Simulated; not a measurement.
Computed results, one entry a study.

```
RhCl3 monolayer in a perpendicular field
1.0
     5.99474    0.00000    0.00000
    -2.99737    5.19160    0.00000
     0.00000    0.00000   20.63049
Cl Rh
6 2
Direct
  0.64950 0.00000 0.43625
  0.00000 0.64950 0.43625
  0.35050 0.35050 0.43625
  0.35050 0.00000 0.56375
  0.00000 0.35050 0.56375
  0.64950 0.64950 0.56375
  0.33333 0.66667 0.50000
  0.66667 0.33333 0.50000
# method: plane-wave DFT, PBE-D3(BJ), built-in PAW (and 1 further level or step)
# program: unnamed code
# settings of one run: cutoff 420 eV, 12×12×1 k-mesh, smearing width 0.02585 eV, 1 layers, stack RhCl3 monolayer
# cost: 4 runs, 3 min in all on 2 threads of Intel Xeon Platinum 8488C (Sapphire Rapids), shared host (the runs of this entry)
# notes: The program’s warnings: xc potential rough in thin density. Semilocal functionals give gaps that are too small, and excitons are not included. Spin-orbit coupling is left out, which matters for the bands of elements this heavy.
# gap without field: 1.73 eV
# ionisation energy, upper face: 6.56 eV
# electron affinity, upper face: 4.83 eV
# equivalent conductor thickness, atoms held: 4.13 Å
```

[Logs are printed without paths, hosts, clocks, repeated set-up lines and the standing remarks that a program may print on its own settings, such as how far it seeks lower states.]

[Hosts, paths, dates, database ids (printed as entryN), source tags and the programs' standing remarks are cut or masked in the printed files.]

[Maps of the electrostatic potential energy from the program leave out the sawtooth potential of an applied field or a dipole correction, so their vacuum need not be flat; planar profiles and work functions include it.]
